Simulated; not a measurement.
# TaSb (built on the sites of a database entry of TaN): heat capacity C_V against temperature, fitted and tested on a withheld row

System: TaSb (built on the sites of a database entry of TaN), 1 Ta and 1 Sb in the cell, space group P-6m2. Cell as run: a = 3.523, b = 3.523, c = 3.733 Å, angles 90.0, 90.0, 120.0°, 2 atoms. From the study “Lattice dynamics of TaSb (built on the sites of a database entry of TaN)”.

Method: DFT LDA, scalar-relativistic, plane waves, norm-conserving pseudopotentials. Settings shared by all rows: cutoff 1142.88 eV, 12×12×10 k-mesh, 3×3×2 q-mesh, Methfessel-Paxton occupations, smearing width 0.15 eV. The program's warnings: eigensolver not converged and phonon interpolation lacks quadrupole term. The q mesh stands for a supercell only 7.5 Å across, so branches between the solved wavevectors are rough. Spin-orbit coupling is left out, which can matter for the heavy elements here. A phonon run warned that its eigensolver left some bands unconverged in a pass. The starting cell was built on a prototype and not taken from a measurement, so the phase need not exist. These are harmonic frequencies at zero temperature: anharmonic shifts, linewidths and thermal expansion are left out.

Harmonic thermodynamic functions per atom, from the density of states. Interpolated from a 3×3×2 q mesh, rough between the solved points.

Results; the value marked ? is withheld:

```csv
temperature (K),heat capacity C_V (J/mol-atom/K)
0,0.00
50,7.89
100,16.96
200,22.43
300,23.77
400,24.27
500,?
600,24.64
700,24.72
800,24.77
900,24.81
1000,24.83
```

What heat capacity C_V should the row at temperature = 500 K hold? Fit a suitable law to the other rows.

**Law.** At high temperature the harmonic heat capacity approaches 3R as C_V = 3R (1 − Θ²/20T² + b/T⁴), a parabola in 1/T², with Θ the second-moment Debye temperature. Only rows above 0.85 × 3R are used. In symbols, C_V = c0 + c1 w + c2 w², w = 10⁴/T², with heat capacity C_V in J/mol-atom/K.

**Fit.** Least squares on 8 rows gives c0 = 24.9414, c1 = -10.9504 and c2 = 3.6208.

| temperature (K) | w | computed | fit | computed − fit |
| --- | --- | --- | --- | --- |
| 200 | 0.25 | 22.43 | 22.430 | 0.000 |
| 300 | 0.11111 | 23.77 | 23.769 | 0.001 |
| 400 | 0.0625 | 24.27 | 24.271 | -0.001 |
| 600 | 0.027778 | 24.64 | 24.640 | 0.000 |
| 700 | 0.020408 | 24.72 | 24.719 | 0.001 |
| 800 | 0.015625 | 24.77 | 24.771 | -0.001 |
| 900 | 0.012346 | 24.81 | 24.807 | 0.003 |
| 1000 | 0.01 | 24.83 | 24.832 | -0.002 |

The intercept, 24.94, stands against 3R = 24.94 J/(mol K). From the linear term, Θ = √(−20 × 10⁴ c1 / c0) = 296 K.

**Prediction.** At temperature = 500 K, w = 0.04, so the law predicts 24.509 J/mol-atom/K. The computed value is 24.51 J/mol-atom/K, within one unit of its last digit of the prediction. The row lies between fitted rows, so this is an interpolation. The miss is of the size of the rounding of the printed values.

The run (DFPT phonons, LDA, TaSb, 2 atoms, k-mesh 12×12×10, cutoff 1142.9 eV, q-mesh 3×3×2) took 8.7 min on 4 threads of Arm Neoverse V1, shared host.

[Logs are printed without paths, hosts, clocks, repeated set-up lines and the standing remarks that a program may print on its own settings, such as how far it seeks lower states.]

[Hosts, paths, dates, database ids (printed as entryN), source tags and the programs' standing remarks are cut or masked in the printed files.]
